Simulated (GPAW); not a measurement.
# Work function of 2H-MoOS monolayer at several levels, part 2 of 2

How far do functional and basis move the work function of 2H-MoOS monolayer? Where a layer proves gapped, the work function hangs on where the smearing puts the Fermi level, and the band edges take its place.

GPAW 26.7.0; GPAW, PAW setups; layer in a repeated cell with vacuum, relaxation of atoms and in-plane cell (the session's first sound run).

So far, upper work function (eV): step 3 (plane waves, PBE) 6.18; step 4 (self-consistent run: xc = "vdW-DF2", GPAW, PAW setups, GPAW) 6.74; step 5 (self-consistent run: xc = "RPBE") 6.05; step 6 (OptPBE vdW: xc = "optPBE-vdW", GPAW, PAW setups, GPAW) 6.49; step 7 (self-consistent run: xc = "revPBE") 6.05.

**8. Self-consistent run: xc = "LDA"**

Level of this step: GPAW, PAW setups; slab in vacuum (GPAW).

The same geometry under LDA, to see how far the functional moves the levels against the vacuum.

Contents of run.py:

```python
import json
import numpy as np
from ase import Atoms
from gpaw import GPAW, PW

slab = Atoms(
    ['S', 'Mo', 'O'],
    positions=[
        [-0.00000, 1.72208, 9.00000],
        [0.00000, -0.00000, 10.63589],
        [-0.00000, 1.72208, 11.78889]],
    cell=[[2.98274, -0.0, 0.0], [-1.49137, 2.58313, 0.0], [0.0, 0.0, 20.7889]],
    pbc=[True, True, False])

slab.calc = GPAW(mode=PW(500), xc='LDA', kpts={'size': (12, 12, 1), 'gamma': True},
                 occupations={'name': 'fermi-dirac', 'width': 0.05}, nbands='160%',
                 convergence={'density': 1e-05}, maxiter=200,
                 poissonsolver={'dipolelayer': 'xy'},
                 symmetry={'tolerance': 1e-3}, txt='slab.txt')
result = {}
energy = slab.get_potential_energy()
fermi = slab.calc.get_fermi_level()
v = slab.calc.get_electrostatic_potential().mean((0, 1)) - fermi
n = slab.calc.get_pseudo_density().mean((0, 1))
L = slab.cell[2, 2]
z = np.arange(len(v)) * L / len(v)
low, high = slab.positions[:, 2].min(), slab.positions[:, 2].max()
below, above = np.interp([low - 6.8, high + 6.8], z, v)
slopes = [np.interp(x, z, np.gradient(v, z)) for x in (low - 6.8, high + 6.8)]
eps = np.array([[slab.calc.get_eigenvalues(k, s) for k in range(len(slab.calc.get_ibz_k_points()))]
                for s in range(slab.calc.get_number_of_spins())]) - fermi
top, bottom = eps[eps < 0].max(), eps[eps > 0].min()
dipole = slab.get_dipole_moment()[2]
print(f'energy {energy:.4f} eV, Fermi level {fermi:.4f} eV, dipole {dipole:.5f} e A')
print(f'potential 6.8 A off the faces, from the Fermi level: lower {below:.4f} eV, upper {above:.4f} eV')
print(f'slope of the potential there: lower {slopes[0]:.5f}, upper {slopes[1]:.5f} eV/A')
print(f'nearest levels on the mesh: {top:.4f} and {bottom:.4f} eV')
print('magnetic moment', round(slab.get_magnetic_moment(), 3))
result.update(energy=energy, fermi=fermi, dipole=dipole, below=below, above=above, slopes=slopes, edges=[top, bottom],
              z=z.tolist(), v=v.tolist(), n=n.tolist(), positions=slab.positions.tolist(),
              forces=slab.get_forces(apply_constraint=False).tolist(), moments=slab.get_magnetic_moments().tolist())
json.dump(result, open('result.json', 'w'))
```

Launch:

```sh
> OMP_NUM_THREADS=1 OPENBLAS_NUM_THREADS=1 python run.py
```

Output:

```text
energy -26.8506 eV, Fermi level -1.7689 eV, dipole -0.08181 e A
potential 6.8 A off the faces, from the Fermi level: lower 4.6064 eV, upper 6.5247 eV
slope of the potential there: lower -0.00075, upper 0.00055 eV/A
nearest levels on the mesh: -0.5746 and 0.5927 eV
magnetic moment 0.0
```

Elapsed: 32 s, on 1 thread of Intel Xeon Platinum 8375C at 2.90GHz (Ice Lake), shared host; peak memory 0.21 GiB.

This step gave:

* dipole along the normal: -0.08181 e·Å
* levels nearest the Fermi level on the mesh: -0.5746, 0.5927 eV from the Fermi level
* upper work function: 6.525 eV
* lower work function: 4.606 eV
* upper ionisation energy: 7.099 eV

The highest filled level lies 0.575 eV under the Fermi level, so the ionisation energy from the upper face is 6.525 + 0.575 = 7.099 eV, against 6.760 eV in the base run.

**9. Real-space grid: mode = "fd"**

A real-space grid is a second complete basis, so it checks the plane-wave result.

run.py: that of step 8 with these lines changed.

```diff
@@ -3,3 +3,3 @@
 from ase import Atoms
-from gpaw import GPAW, PW
+from gpaw import GPAW
 
@@ -14,3 +14,3 @@
 
-slab.calc = GPAW(mode=PW(500), xc='LDA', kpts={'size': (12, 12, 1), 'gamma': True},
+slab.calc = GPAW(mode='fd', h=0.18, xc='PBE', kpts={'size': (12, 12, 1), 'gamma': True},
                  occupations={'name': 'fermi-dirac', 'width': 0.05}, nbands='160%',
```

Output:

```text
energy -24.5702 eV, Fermi level -5.2760 eV, dipole -0.07815 e A
potential 6.8 A off the faces, from the Fermi level: lower 4.3584 eV, upper 6.1937 eV
slope of the potential there: lower 0.00000, upper 0.00000 eV/A
nearest levels on the mesh: -0.5761 and 0.5951 eV
magnetic moment 0.0
```

Elapsed: 2.1 min, on 1 thread; peak memory 0.45 GiB.

Numbers from this step:

- dipole along the normal: -0.07815 e·Å
- levels nearest the Fermi level on the mesh: -0.5761, 0.5951 eV from the Fermi level
- upper work function: 6.194 eV
- lower work function: 4.358 eV
- upper ionisation energy: 6.770 eV

The highest filled level lies 0.576 eV under the Fermi level, so the ionisation energy from the upper face is 6.194 + 0.576 = 6.770 eV, against 6.760 eV in the base run.

**10. Atomic orbitals: mode = "lcao"**

Atom-centred orbitals end a few angstrom from the surface, which tests how much the density's tail matters.

run.py: that of step 9 with these lines changed.

```diff
@@ -14,4 +14,4 @@
 
-slab.calc = GPAW(mode='fd', h=0.18, xc='PBE', kpts={'size': (12, 12, 1), 'gamma': True},
-                 occupations={'name': 'fermi-dirac', 'width': 0.05}, nbands='160%',
+slab.calc = GPAW(mode='lcao', basis='dzp', h=0.18, xc='PBE', kpts={'size': (12, 12, 1), 'gamma': True},
+                 occupations={'name': 'fermi-dirac', 'width': 0.05}, nbands='120%',
                  convergence={'density': 1e-05}, maxiter=200,
```

Output:

```text
energy -22.7459 eV, Fermi level -5.3661 eV, dipole -0.09121 e A
potential 6.8 A off the faces, from the Fermi level: lower 4.2951 eV, upper 6.4371 eV
slope of the potential there: lower 0.00000, upper 0.00000 eV/A
nearest levels on the mesh: -0.5116 and 0.5419 eV
magnetic moment 0.0
```

Elapsed: 3.4 min, on 1 thread; peak memory 0.27 GiB.

Numbers from this step:

- dipole along the normal: -0.09121 e·Å
- levels nearest the Fermi level on the mesh: -0.5116, 0.5419 eV from the Fermi level
- upper work function: 6.437 eV
- lower work function: 4.295 eV
- upper ionisation energy: 6.949 eV

The electrostatic potential energy of an electron (without an applied field's), less the Fermi level, planar mean by z:

```tsv
z (Å)	electrostatic potential energy of an electron (without an applied field's), less the Fermi level, planar mean (eV)
0.0	5.37
0.5	4.30
1.0	4.30
1.5	4.30
2.0	4.30
2.5	4.30
3.0	4.30
3.5	4.30
4.0	4.30
4.5	4.30
5.0	4.30
5.5	4.29
6.0	4.29
6.5	4.28
7.0	4.22
7.5	3.83
8.0	1.84
8.5	-6.97
9.0	-23.1
9.5	-9.64
10.0	-10.7
10.5	-26.0
11.0	-19.1
11.5	-10.0
12.0	-5.95
12.5	4.44
13.0	6.16
13.5	6.39
14.0	6.42
14.5	6.43
15.0	6.44
15.5	6.44
16.0	6.44
16.5	6.44
17.0	6.44
17.5	6.44
18.0	6.44
18.5	6.44
19.0	6.44
19.5	6.44
20.0	6.44
20.5	6.44
```

The highest filled level lies 0.512 eV under the Fermi level, so the ionisation energy from the upper face is 6.437 + 0.512 = 6.949 eV, against 6.760 eV in the base run.

**11. Cost and result by level**

Times are for 1 thread of Intel Xeon Platinum 8375C at 2.90GHz (Ice Lake), shared host. Results by setting:

```tsv
no.	run	upper ionisation energy (eV)	time	memory (GiB)
1	pw	6.760	27 s	0.21
2	vdW DF2	7.330	46 s	0.36
3	RPBE	6.629	25 s	0.21
4	optPBE vdW	7.074	42 s	0.36
5	revPBE	6.629	30 s	0.21
6	LDA	7.099	32 s	0.21
7	fd	6.770	2.1 min	0.45
8	lcao	6.949	3.4 min	0.27
```

**12. Side by side**

Results and costs are gathered.

This step: comparison of work functions, dipole and cost (GPAW 26.7.0).

Ladder, by row:

```tsv
step	code	work function, upper (eV)	work function, lower (eV)	dipole (e Å)	wall time (s)	peak memory (GiB)	threads
pw	GPAW	6.183	4.363	-0.0776	26.79	0.21	1
vdW-DF2	GPAW	6.739	4.781	-0.0835	46.27	0.36	1
RPBE	GPAW	6.051	4.267	-0.07609	25.26	0.21	1
optPBE-vdW	GPAW	6.492	4.618	-0.07993	41.81	0.36	1
revPBE	GPAW	6.053	4.265	-0.07627	29.82	0.21	1
LDA	GPAW	6.525	4.606	-0.08181	32.5	0.21	1
fd	GPAW	6.194	4.358	-0.07815	128.6	0.45	1
lcao	GPAW	6.437	4.295	-0.09121	201.2	0.27	1
```

**13. Outcome**

```json
{
  "work function, upper and lower face (Fermi level placed in the gap by the smearing)": "6.183 and 4.363 eV",
  "ionisation energy from the upper face (highest filled level on the mesh)": "6.76 eV",
  "electron affinity from the upper face (lowest empty Kohn-Sham level on the mesh)": "5.59 eV",
  "dipole along the normal": "-0.0776 e Å"
}
```

In words: With plane waves and PBE the ionisation energy from the upper face is 6.76 eV and the Kohn-Sham electron affinity 5.59 eV. The two faces differ by 1.8 eV, the step that the slab's dipole makes (e p/(ε0 A) gives 1.8 eV), so the dipole layer is needed. The levels nearest the Fermi level on the mesh lie 1.17 eV apart, so the slab is gapped there: the smearing puts the Fermi level inside the gap, and from either face the ionisation energy is the work function plus 0.58 eV. Both are Kohn-Sham levels on the mesh, and semilocal gaps are too small, so the affinity tends to come out too large and the ionisation energy too small. Work functions of a gapped slab move with the place of the Fermi level in the gap; over the runs without a planted fault the highest filled level on the mesh lies 6.63 (revPBE) to 7.33 eV (vdW-DF2) under the upper vacuum level. The relaxation of atoms and cell ran in a fully periodic cell without the dipole layer, so the atoms of this polar layer felt a small spurious field. The layer's cell and atoms come from the relaxation; spin-orbit coupling and temperature are left out.

[Logs are printed without paths, hosts, clocks, repeated set-up lines and the standing remarks that a program may print on its own settings, such as how far it seeks lower states.]

[Hosts, paths, dates, database ids (printed as entryN), source tags and the programs' standing remarks are cut or masked in the printed files.]
